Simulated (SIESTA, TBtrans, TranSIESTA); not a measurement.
# Green-function transport: Ca(111) with the stacking steps - - -, part 2 of 2

Which level of theory is enough for the transmission of Ca(111) with the stacking steps - - -? The current runs along the third cell vector; the first and last atoms are layers of the leads.

SIESTA 5.4.2, TranSIESTA 5.4.2 and TBtrans 5.4.2; PBE, numerical atomic orbitals (DZP), PseudoDojo norm-conserving files converted to PSML; other levels are named step by step (the session's first sound run).

So far, transmission at the Fermi level: step 4 (transmission at zero bias, case PBE, DZP) 1.09; step 6 (T(E) at 0 V, case basis TZP, energy shift 0.002 Ry) 1.12; step 8 (transmission at zero bias, case basis SZP) 0.898; step 10 (transmission at zero bias, case basis TZP) 1.11; step 12 (T(E) at 0 V, case functional LDA) 1.19.

## Step 13: The ladder of levels

This step: transmission of one junction over levels of basis, functional and code, with cost (SIESTA post-processed).

The levels are set side by side. They share one geometry, unless a row names other leads, so they differ by the settings that each row names.

Times from shared hosts. Ladder, by row:

```csv
level,program,"T at E_F, sum over listed spins",conductance (G0),r.m.s. of T(E) from the first row,"core-minutes, all zero-bias steps"
"PBE, DZP",TBtrans,1.085,1.093,0,4.16
"basis TZP, energy shift 0.002 Ry",TBtrans,1.119,1.111,0.07954,6.04
basis SZP,TBtrans,0.8983,0.9287,0.1761,2.17
basis TZP,TBtrans,1.106,1.114,0.04495,4.4
functional LDA,TBtrans,1.185,1.164,0.06499,3.61
```

1e-10 stands for smaller values and for energies where a level's lead has no channel. The transmission by energy, zero at the Fermi level:

```csv
energy (eV),"PBE, DZP","basis TZP, energy shift 0.002 Ry",basis SZP,basis TZP,functional LDA
-1.000,0.993,0.960,0.993,0.991,0.980
-0.840,1.07,1.07,0.938,1.04,1.05
-0.720,1.04,1.08,0.940,1.04,1.04
-0.600,1.12,1.07,1.02,1.09,1.08
-0.560,1.06,1.06,1.01,1.07,1.14
-0.440,1.07,1.05,0.942,1.08,1.10
-0.360,1.08,1.10,0.931,1.09,1.12
-0.280,1.02,1.10,0.890,1.10,1.13
-0.160,1.05,1.07,0.912,1.07,1.10
0.000,1.09,1.12,0.898,1.11,1.19
0.040,1.15,1.13,0.958,1.17,1.19
0.160,0.980,1.08,0.755,1.08,1.11
0.280,0.996,1.03,0.822,1.01,1.02
0.440,0.959,1.05,0.699,1.00,1.00
0.560,0.872,1.05,0.742,0.906,0.896
0.720,1.14,1.19,0.774,1.16,1.03
0.840,1.11,1.16,0.887,1.13,1.11
0.920,1.21,1.13,0.916,1.22,1.21
1.000,1.15,1.23,0.888,1.16,1.15
```

## Step 14: Self-consistent junction, 0 V: eta = 1e-05

This step: PBE, numerical atomic orbitals (DZP), PseudoDojo norm-conserving files converted to PSML; open system by non-equilibrium Green functions (TranSIESTA 5.4.2).

Changed here: eta 1.00e-5 eV. The broadening keeps the self-energies finite; too much of it smears T(E).

DEV.fdf

```
SystemLabel DEV
NumberOfAtoms 15
NumberOfSpecies 1
%block ChemicalSpeciesLabel
  1 20 Ca
%endblock ChemicalSpeciesLabel
LatticeConstant 1.0 Ang
%block LatticeVectors
  3.903229 0.000000 0.000000
  1.951615 3.380296 0.000000
  0.000000 0.000000 47.804602
%endblock LatticeVectors
AtomicCoordinatesFormat Ang
%block AtomicCoordinatesAndAtomicSpecies
  0.000000 0.000000 1.593487 1
  1.951615 1.126765 4.780460 1
  3.903229 2.253531 7.967434 1
  0.000000 0.000000 11.154407 1
  1.951615 1.126765 14.341381 1
  3.903229 2.253531 17.528354 1
  1.951615 1.126765 20.715328 1
  0.000000 0.000000 23.902301 1
  3.903229 2.253531 27.089275 1
  0.000000 0.000000 30.276248 1
  1.951615 1.126765 33.463222 1
  3.903229 2.253531 36.650195 1
  0.000000 0.000000 39.837169 1
  1.951615 1.126765 43.024142 1
  3.903229 2.253531 46.211116 1
%endblock AtomicCoordinatesAndAtomicSpecies
XC.Functional GGA
XC.Authors PBE
PAO.BasisSize DZP
PAO.EnergyShift 0.01 Ry
PAO.SplitNorm 0.15
Mesh.Cutoff 300 Ry
ElectronicTemperature 300 K
Spin non-polarized
MaxSCFIterations 200
SCF.MustConverge true
SCF.DM.Tolerance 0.002
SCF.H.Tolerance 0.03 eV
TS.SCF.DM.Tolerance 0.0001
TS.SCF.H.Tolerance 2.205e-04 Ry
SCF.Mixer.Method Pulay
SCF.Mixer.Weight 0.05
SCF.Mixer.History 10
WriteMullikenPop 1
%block kgrid.MonkhorstPack
  8 0 0 0.0
  0 8 0 0.0
  0 0 2 0.0
%endblock kgrid.MonkhorstPack
%block TS.Elecs
  Left
  Right
%endblock TS.Elecs
%block TS.Elec.Left
  HS ELEC.TSHS
  DM-init bulk
  chemical-potential Left
  semi-inf-direction -A3
  electrode-position 1
  bulk true
  Eta 1e-05 eV
  Out-of-core true
  tbt.Out-of-core false
%endblock TS.Elec.Left
%block TS.Elec.Right
  HS ELEC.TSHS
  DM-init bulk
  chemical-potential Right
  semi-inf-direction +A3
  electrode-position end -1
  bulk true
  Eta 1e-05 eV
  Out-of-core true
  tbt.Out-of-core false
%endblock TS.Elec.Right
%block TS.ChemPots
  Left
  Right
%endblock TS.ChemPots
%block TS.ChemPot.Left
  mu V/2
  contour.eq
    begin
      C-Left
      T-Left
    end
%endblock TS.ChemPot.Left
%block TS.Contour.C-Left
  part circle
  from -70.0 eV + V/2 to -10 kT + V/2
  points 40
  method g-legendre
%endblock TS.Contour.C-Left
%block TS.Contour.T-Left
  part tail
  from prev to inf
  points 10
  method g-fermi
%endblock TS.Contour.T-Left
%block TS.ChemPot.Right
  mu -V/2
  contour.eq
    begin
      C-Right
      T-Right
    end
%endblock TS.ChemPot.Right
%block TS.Contour.C-Right
  part circle
  from -70.0 eV - V/2 to -10 kT - V/2
  points 40
  method g-legendre
%endblock TS.Contour.C-Right
%block TS.Contour.T-Right
  part tail
  from prev to inf
  points 10
  method g-fermi
%endblock TS.Contour.T-Right
TS.Elecs.Neglect.Principal true
TS.Contours.Eq.Pole 2.5 eV
%block TS.Contours.nEq
  neq
%endblock TS.Contours.nEq
%block TS.Contour.nEq.neq
  part line
  from -|V|/2 - 5 kT to |V|/2 + 5 kT
  delta 0.02 eV
  method mid-rule
%endblock TS.Contour.nEq.neq
Diag.ParallelOverK true
SaveElectrostaticPotential true
DM.UseSaveDM true
SolutionMethod transiesta
TS.Voltage 0 eV
TS.SCF.dQ.Converge false
TS.Contours.nEq.Eta 0.005 eV
```

Launch:

```sh
> OMP_NUM_THREADS=1 mpirun -n 4 siesta DEV.fdf > dzp.v0.scf0.out
```

It took 39 s on 4 MPI ranks of Intel Xeon at 2.70GHz, shared host; peak memory 0.88 GiB.

The open region is not held to a fixed charge; it ends 4.7e-4 electron over neutrality, which is small.

## Step 15: Transmission at zero bias: eta = 1e-05

This step: PBE, numerical atomic orbitals (DZP), PseudoDojo norm-conserving files converted to PSML; open system by non-equilibrium Green functions (TBtrans 5.4.2).

TBT.fdf

```
TS.Voltage 0 eV
%block TBT.k
  14 0 0 0.0
  0 14 0 0.0
  0 0 1 0.0
%endblock TBT.k
%block TBT.Contour.line
  from -1.02 eV to 1.02 eV
  delta 0.04 eV
  method mid-rule
%endblock TBT.Contour.line
TBT.T.Bulk true
TBT.DOS.Gf true
TBT.T.Eig 0
TBT.Elecs.Eta 1e-05 eV
%include DEV.fdf
```

Launch:

```sh
> OMP_NUM_THREADS=1 mpirun -n 4 tbtrans TBT.fdf > dzp.v0.tbt0.out
```

Wall time 12 s (4 MPI ranks); peak memory 0.2 GiB.

One spin. Table of transmission by energy, zero at the Fermi level:

energy (eV), transmission and a bar from the least value:
```
   -1.000       0.99 #############
   -0.920       0.98 #############
   -0.880       1.02 ###############
   -0.800       0.95 ##########
   -0.720       1.04 #################
   -0.640       1.07 ###################
   -0.600       1.12 #######################
   -0.520       1.06 ##################
   -0.440       1.07 ###################
   -0.360       1.08 ####################
   -0.320       1.02 ################
   -0.240       1.02 ###############
   -0.160       1.05 #################
   -0.120       1.03 ################
   -0.040       1.08 ####################
    0.000       1.09 ####################
    0.040       1.15 #########################
    0.120       1.08 ####################
    0.160       0.98 ############
    0.240       0.98 ############
    0.320       0.95 ##########
    0.360       0.96 ###########
    0.440       0.96 ###########
    0.520       0.82 
    0.600       0.89 #####
    0.640       0.95 ##########
    0.720       1.14 #########################
    0.800       1.10 ######################
    0.880       1.15 #########################
    0.920       1.21 ##############################
    1.000       1.15 #########################
```

The conductance is 1.09 G0, within 0.5 % of that of the case PBE, DZP. Per area that is a resistance of 0.00156 Ω µm², or 0.147 fΩ m² once the contact resistance of the lead's 1.207 channels (thermal mean) is taken off.

## Step 16: Summary of results

| Property | Result |
| --- | --- |
| conductance, PBE, DZP | 1.09 G₀ |
| conductance, basis TZP, energy shift 0.002 Ry | 1.11 G₀ |
| conductance, basis SZP | 0.929 G₀ |
| conductance, basis TZP | 1.11 G₀ |
| conductance, functional LDA | 1.16 G₀ |
| conductance, eta 1.00e-5 eV, no harm here | 1.09 G₀ |

What this shows: The conductance is 1.09 G0 by PBE, DZP and spans 0.929 (basis SZP) to 1.16 G0 (functional LDA) over the 5 levels of the ladder counted here; side tests aren't counted. So the choice matters moderately. In the case PBE, DZP the junction passes 91 % of what the lead's channels allow, close to ballistic. Among rungs that give a conductance the cost spans 2.2 to 6.0 core-minutes on shared hosts, where costs within about 30 % count as alike and the number of cycles enters too; among the ladder's rungs the cheapest within 10 % of the conductance by PBE, DZP is functional LDA, PBE, DZP or basis TZP, a match at the Fermi level that need not hold over the whole curve. The geometry stands as built, unrelaxed. The transverse mesh and the energy step were not refined, so the conductance is not shown to be converged. TranSIESTA warns that the electrodes have fewer than the 20 k-points along the current that it recommends. Of the session's 19 records, 5 are not shown: repeated electrode runs and relaxations, cycles of the same form as earlier ones, some side tests of settings, or summaries that rest on unsound runs.

[Logs are printed without paths, hosts, clocks, repeated set-up lines and the standing remarks that a program may print on its own settings, such as how far it seeks lower states.]

[Hosts, paths, dates, database ids (printed as entryN), source tags and the programs' standing remarks are cut or masked in the printed files.]
